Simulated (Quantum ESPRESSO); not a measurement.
# V (Im-3m): phonons by linear response

How does V (Im-3m) vibrate, and is this structure a minimum?

Main program and level: Quantum ESPRESSO 7.5; DFT PBE, scalar-relativistic, plane waves, PseudoDojo norm-conserving pseudopotentials.

### 1. The structure

Symmetry: Im-3m, No. 229, cubic system. The conventional cell has a = 3.029 Å, b = 3.029 Å, c = 3.029 Å, α = 90.00°, β = 90.00°, γ = 90.00°. Nearest to V lie 8 V at 2.62 Å.

### 2. A first look

A cheap run with smearing and empty bands tells whether the crystal has a gap, which decides between fixed occupations and smearing later on.

Input file probe.in:

```
&CONTROL
  calculation = 'scf'
  prefix      = 'x'
  outdir      = './tmp'
  pseudo_dir  = './pseudo'
  tprnfor     = .true.
  tstress     = .true.
  verbosity   = 'high'
/
&SYSTEM
  ibrav       = 0
  nat         = 1
  ntyp        = 1
  ecutwfc     = 84.0
  occupations = 'smearing'
  smearing    = 'gaussian'
  degauss     = 0.01
/
&ELECTRONS
  conv_thr         = 1.0d-07
  mixing_beta      = 0.7
  electron_maxstep = 100
/
ATOMIC_SPECIES
 V      50.9415  V.upf
CELL_PARAMETERS angstrom
    -1.514350000    1.514350000    1.514350000
     1.514350000   -1.514350000    1.514350000
     1.514350000    1.514350000   -1.514350000
ATOMIC_POSITIONS crystal
 V      0.000000000   0.000000000   0.000000000
K_POINTS automatic
 8 8 8 0 0 0
```

Run with:

```
> OMP_NUM_THREADS=1 mpirun -n 4 pw.x -nk 4 -in probe.in > probe.out
```

The log of the run:

```text
[banners, grids, parts of the stress and lines that vanish by symmetry left out]
Program PWSCF v.7.5
     Message from routine setup:
     using ibrav=0 with symmetry is DISCOURAGED, use correct ibrav instead
[...]
kinetic-energy cutoff     =      84.0000  Ry
     charge density cutoff     =     336.0000  Ry
     scf convergence threshold =      1.0E-07
[...]
Exchange-correlation= PBE
                           (   1   4   3   4   0   0   0)
[...]
48 Sym. Ops., with inversion, found
[...]
(     0          1          0      )
                  (     0          0          1      )
[...]
(  0.0000000  1.0000000 -0.0000000 )
                  ( -0.0000000 -0.0000000  1.0000000 )
[...]
(     1          0          0      )
                  (    -1         -1         -1      )
[...]
(  1.0000000 -0.0000000  0.0000000 )
                  ( -0.0000000 -1.0000000 -0.0000000 )
[...]
(    -1          0          0      )
                  (     0          0         -1      )
[...]
( -1.0000000 -0.0000000  0.0000000 )
                  (  0.0000000  1.0000000 -0.0000000 )
[...]
number of k points=    29  Gaussian smearing, width (Ry)=  0.0100
[...]
End of self-consistent calculation
[...]
the Fermi energy is    16.1098 ev
!    total energy              =    -147.61773248 Ry
[...]
convergence has been achieved in   6 iterations
[...]
atom    1 type  1   force =     0.00000000    0.00000000    0.00000000
[...]
Total force =     0.000000     Total SCF correction =     0.000000
[...]
total   stress  (Ry/bohr**3)                   (kbar)     P=      -61.30
[...]
XML data file, charge density, pseudopotentials, collected wavefunctions

   JOB DONE.
```

The job ended after 1.7 s (4 MPI ranks of Arm Neoverse V2, shared host).

Numbers from this step:

```yaml
volume_per_atom: 13.89 Å³
pressure: -6.13 GPa
gap_on_the_k_mesh: 0 eV
```

No gap opens on this mesh, so smearing is kept; the start stands at -6.1 GPa.

### 3. Relaxation

The relaxation runs at a cutoff a fifth above that of the response, since stress converges more slowly with the basis than frequencies do. Forces and stress are brought to rest with tight thresholds.

Input file relax.in:

```
&CONTROL
  calculation   = 'vc-relax'
  prefix        = 'x'
  outdir        = './tmp'
  pseudo_dir    = './pseudo'
  tprnfor       = .true.
  tstress       = .true.
  forc_conv_thr = 2.0d-05
  etot_conv_thr = 1.0d-07
  nstep         = 40
/
&SYSTEM
  ibrav       = 0
  nat         = 1
  ntyp        = 1
  ecutwfc     = 101
  occupations = 'smearing'
  smearing    = 'mv'
  degauss     = 0.02
/
&ELECTRONS
  conv_thr         = 1.0d-11
  mixing_beta      = 0.7
  electron_maxstep = 100
/
&IONS
/
&CELL
  press_conv_thr = 0.2
/
ATOMIC_SPECIES
 V      50.9415  V.upf
CELL_PARAMETERS angstrom
    -1.514350000    1.514350000    1.514350000
     1.514350000   -1.514350000    1.514350000
     1.514350000    1.514350000   -1.514350000
ATOMIC_POSITIONS crystal
 V      0.000000000   0.000000000   0.000000000
K_POINTS automatic
 16 16 16 0 0 0
```

Run with:

```
> OMP_NUM_THREADS=1 mpirun -n 4 pw.x -nk 4 -in relax.in > relax.out
```

The log of the run:

```text
[banners, grids, parts of the stress and lines that vanish by symmetry left out]
[banner, memory and clock lines left out]
Program PWSCF v.7.5

[...]
kinetic-energy cutoff     =     101.0000  Ry
     charge density cutoff     =     404.0000  Ry
     scf convergence threshold =      1.0E-11
[...]
energy convergence thresh.=      1.0E-07
     force convergence thresh. =      2.0E-05
     press convergence thresh. =      2.0E-01
     Exchange-correlation= PBE
                           (   1   4   3   4   0   0   0)
[...]
48 Sym. Ops., with inversion, found
[...]
number of k points=   145  Marzari-Vanderbilt smearing, width (Ry)=  0.0200
[...]
End of self-consistent calculation
[...]
the Fermi energy is    16.0863 ev
!    total energy              =    -147.61610538 Ry
[...]
convergence has been achieved in  10 iterations
[...]
atom    1 type  1   force =     0.00000000    0.00000000    0.00000000
     Total force =     0.000000     Total SCF correction =     0.000000
[...]
total   stress  (Ry/bohr**3)                   (kbar)     P=      -53.14
[...]
number of bfgs steps    =   0
[...]
CELL_PARAMETERS (angstrom)
[...]
ATOMIC_POSITIONS (crystal)
V                0.0000000000        0.0000000000        0.0000000000
[...]
New effective cutoffs (rho, wfc):  409.90  102.85
[...]
End of self-consistent calculation
[...]
the Fermi energy is    16.6074 ev
!    total energy              =    -147.61662623 Ry
[...]
convergence has been achieved in   7 iterations
[...]
atom    1 type  1   force =     0.00000000    0.00000000    0.00000000
     Total force =     0.000000     Total SCF correction =     0.000000
[...]
total   stress  (Ry/bohr**3)                   (kbar)     P=       -6.72
[...]
number of bfgs steps    =   1
[...]
CELL_PARAMETERS (angstrom)
[...]
ATOMIC_POSITIONS (crystal)
V                0.0000000000        0.0000000000        0.0000000000
[...]
New effective cutoffs (rho, wfc):  410.96  103.11
[...]
End of self-consistent calculation
[...]
the Fermi energy is    16.6828 ev
!    total energy              =    -147.61663394 Ry
[...]
convergence has been achieved in   7 iterations
[...]
atom    1 type  1   force =     0.00000000    0.00000000    0.00000000
     Total force =     0.000000     Total SCF correction =     0.000000
[...]
total   stress  (Ry/bohr**3)                   (kbar)     P=        0.31
[...]
number of bfgs steps    =   2
[...]
CELL_PARAMETERS (angstrom)
[...]
ATOMIC_POSITIONS (crystal)
V                0.0000000000        0.0000000000        0.0000000000
[...]
New effective cutoffs (rho, wfc):  410.91  103.10
[...]
End of self-consistent calculation
[...]
the Fermi energy is    16.6795 ev
!    total energy              =    -147.61663396 Ry
[...]
convergence has been achieved in   4 iterations
[...]
atom    1 type  1   force =     0.00000000    0.00000000    0.00000000
     Total force =     0.000000     Total SCF correction =     0.000000
[...]
total   stress  (Ry/bohr**3)                   (kbar)     P=       -0.00
[...]
bfgs converged in   4 scf cycles and   3 bfgs steps
[...]
End of BFGS Geometry Optimization
     Final enthalpy           =    -147.6166339595 Ry
     File ./tmp/x.bfgs deleted, as requested
[...]
CELL_PARAMETERS (angstrom)
[...]
ATOMIC_POSITIONS (crystal)
V                0.0000000000        0.0000000000        0.0000000000
[...]
Final scf calculation at the relaxed structure.
[...]
kinetic-energy cutoff     =     101.0000  Ry
     charge density cutoff     =     404.0000  Ry
     scf convergence threshold =      1.0E-13
[...]
press convergence thresh. =      2.0E-01
     Exchange-correlation= PBE
                           (   1   4   3   4   0   0   0)
[...]
48 Sym. Ops., with inversion, found
[...]
number of k points=   145  Marzari-Vanderbilt smearing, width (Ry)=  0.0200
[...]
End of self-consistent calculation
[...]
the Fermi energy is    16.6795 ev
!    total energy              =    -147.61663239 Ry
[...]
convergence has been achieved in  12 iterations
[...]
atom    1 type  1   force =     0.00000000    0.00000000    0.00000000
     Total force =     0.000000     Total SCF correction =     0.000000
[...]
total   stress  (Ry/bohr**3)                   (kbar)     P=       -0.01
[...]
XML data file, charge density, pseudopotentials, collected wavefunctions
```

The job ended after 24 s (4 MPI ranks; 97 s of CPU time).

The steps of the relaxation:

```
step  energy less that of the first step (eV)  largest force (eV/Å)  pressure (GPa)  volume (Å³)
   1                                   0.0000                0.0000           -5.31        13.89
   2                                  -0.0071                0.0000           -0.67        13.52
   3                                  -0.0072                0.0000            0.03        13.47
   4                                  -0.0072                0.0000            0.00        13.47
   5                                  -0.0072                0.0000            0.00        13.47
```

```
conventional cell, symmetrised  before  after  change
                         a (Å)   3.029  2.998  -1.0 %
                         b (Å)   3.029  2.998  -1.0 %
                         c (Å)   3.029  2.998  -1.0 %
              volume (Å³/atom)   13.89  13.47  -3.0 %
```

The relaxed structure:

```
CELL_PARAMETERS angstrom
-1.49882 1.49882 1.49882
1.49882 -1.49882 1.49882
1.49882 1.49882 -1.49882
ATOMIC_POSITIONS crystal
V 0.00000 0.00000 0.00000
```

The last row of the table of steps is pw.x's closing run on a basis chosen anew for the final cell, so its energy can jump.

Read from the output:

* volume per atom: 13.47 Å³
* pressure: -0.001 GPa

The volume changes by -3.0 % from the cell with which this run began.

### 4. Self-consistent run for the response

The response is built on this ground state, so it is converged far tighter than an energy would need. Smearing stays on, as the first look found no gap above 0.3 eV.

Input file scf.in:

```
&CONTROL
  calculation = 'scf'
  prefix      = 'x'
  outdir      = './tmp'
  pseudo_dir  = './pseudo'
  tprnfor     = .true.
  tstress     = .true.
/
&SYSTEM
  ibrav       = 0
  nat         = 1
  ntyp        = 1
  ecutwfc     = 84.0
  occupations = 'smearing'
  smearing    = 'mv'
  degauss     = 0.02
/
&ELECTRONS
  conv_thr         = 1.0d-12
  mixing_beta      = 0.7
  electron_maxstep = 100
/
ATOMIC_SPECIES
 V      50.9415  V.upf
CELL_PARAMETERS angstrom
    -1.498819284    1.498819284    1.498819284
     1.498819284   -1.498819284    1.498819284
     1.498819284    1.498819284   -1.498819284
ATOMIC_POSITIONS crystal
 V      0.000000000   0.000000000   0.000000000
K_POINTS automatic
 16 16 16 0 0 0
```

Run with:

```
> OMP_NUM_THREADS=1 mpirun -n 4 pw.x -nk 4 -in scf.in > scf.out
```

The log of the run:

```text
[banners, grids, parts of the stress and lines that vanish by symmetry left out]
[banner, memory and clock lines left out]
Program PWSCF v.7.5

[...]
kinetic-energy cutoff     =      84.0000  Ry
     charge density cutoff     =     336.0000  Ry
     scf convergence threshold =      1.0E-12
[...]
Exchange-correlation= PBE
                           (   1   4   3   4   0   0   0)
[...]
48 Sym. Ops., with inversion, found
[...]
number of k points=   145  Marzari-Vanderbilt smearing, width (Ry)=  0.0200
[...]
End of self-consistent calculation
[...]
the Fermi energy is    16.6795 ev
!    total energy              =    -147.61661311 Ry
[...]
convergence has been achieved in  13 iterations
[...]
atom    1 type  1   force =     0.00000000    0.00000000    0.00000000
     Total force =     0.000000     Total SCF correction =     0.000000
[...]
total   stress  (Ry/bohr**3)                   (kbar)     P=       -0.10
[...]
XML data file, charge density, pseudopotentials, collected wavefunctions
```

The job ended after 8.4 s (4 MPI ranks; 33 s of CPU time).

Read from the output:

| Item | Value |
| --- | --- |
| pressure | -0.01 GPa |

The cell stands at -0.01 GPa, close enough for phonons.

### 5. Levels on a dense mesh

The coupling is a sum over pairs of states at the Fermi level and needs a much denser mesh than the density does.

scf_fit.in, as its differences from scf.in of step 4:

```diff
@@ -16,5 +16,6 @@
   degauss     = 0.02
+  la2F        = .true.
 /
 &ELECTRONS
-  conv_thr         = 1.0d-12
+  conv_thr         = 1.0d-10
   mixing_beta      = 0.7
@@ -31,2 +32,2 @@
 K_POINTS automatic
- 16 16 16 0 0 0
+ 48 48 48 0 0 0
```

Run with:

```
> OMP_NUM_THREADS=1 mpirun -n 4 pw.x -nk 4 -in scf_fit.in > scf_fit.out
```

The log of the run:

```text
[banners, grids, parts of the stress and lines that vanish by symmetry left out]
[banner, memory and clock lines left out]
Program PWSCF v.7.5

[...]
kinetic-energy cutoff     =      84.0000  Ry
     charge density cutoff     =     336.0000  Ry
     scf convergence threshold =      1.0E-10
[...]
Exchange-correlation= PBE
                           (   1   4   3   4   0   0   0)
[...]
48 Sym. Ops., with inversion, found
[...]
number of k points=  2769  Marzari-Vanderbilt smearing, width (Ry)=  0.0200
[...]
End of self-consistent calculation
[...]
the Fermi energy is    16.6773 ev
!    total energy              =    -147.61667665 Ry
[...]
convergence has been achieved in  10 iterations
[...]
atom    1 type  1   force =     0.00000000    0.00000000    0.00000000
     Total force =     0.000000     Total SCF correction =     0.000000
[...]
total   stress  (Ry/bohr**3)                   (kbar)     P=       -0.82
[...]
XML data file, charge density, pseudopotentials, collected wavefunctions
```

Wall time 1.9 min (4 MPI ranks); 7.6 min of CPU time.

This step gave:

- pressure: -0.08200 GPa

### 6. Ground state

The run on the dense mesh left its levels for the electron-phonon sums; ph.x needs the ground state on the coarse mesh, so pw.x runs once more in the same folder.

scf.in is that of step 4.

Run with:

```
> OMP_NUM_THREADS=1 mpirun -n 4 pw.x -nk 4 -in scf.in > scf.out
```

The log of the run:

```text
[banners, grids, parts of the stress and lines that vanish by symmetry left out]
[banner, memory and clock lines left out]
Program PWSCF v.7.5

[...]
kinetic-energy cutoff     =      84.0000  Ry
     charge density cutoff     =     336.0000  Ry
     scf convergence threshold =      1.0E-12
[...]
Exchange-correlation= PBE
                           (   1   4   3   4   0   0   0)
[...]
48 Sym. Ops., with inversion, found
[...]
number of k points=   145  Marzari-Vanderbilt smearing, width (Ry)=  0.0200
[...]
End of self-consistent calculation
[...]
the Fermi energy is    16.6795 ev
!    total energy              =    -147.61661311 Ry
[...]
convergence has been achieved in  13 iterations
[...]
atom    1 type  1   force =     0.00000000    0.00000000    0.00000000
     Total force =     0.000000     Total SCF correction =     0.000000
[...]
total   stress  (Ry/bohr**3)                   (kbar)     P=       -0.10
[...]
XML data file, charge density, pseudopotentials, collected wavefunctions
```

It took 8.4 s on 4 MPI ranks; 33 s of CPU time.

This step gave:

- pressure: -0.01 GPa

[end of part 1 of 3]

[Host names and launcher messages were left out of these logs when they were recorded.]

[Logs are printed without paths, hosts, clocks, repeated set-up lines and the standing remarks that a program may print on its own settings, such as how far it seeks lower states.]

[Hosts, paths, dates, database ids (printed as entryN), source tags and the programs' standing remarks are cut or masked in the printed files.]
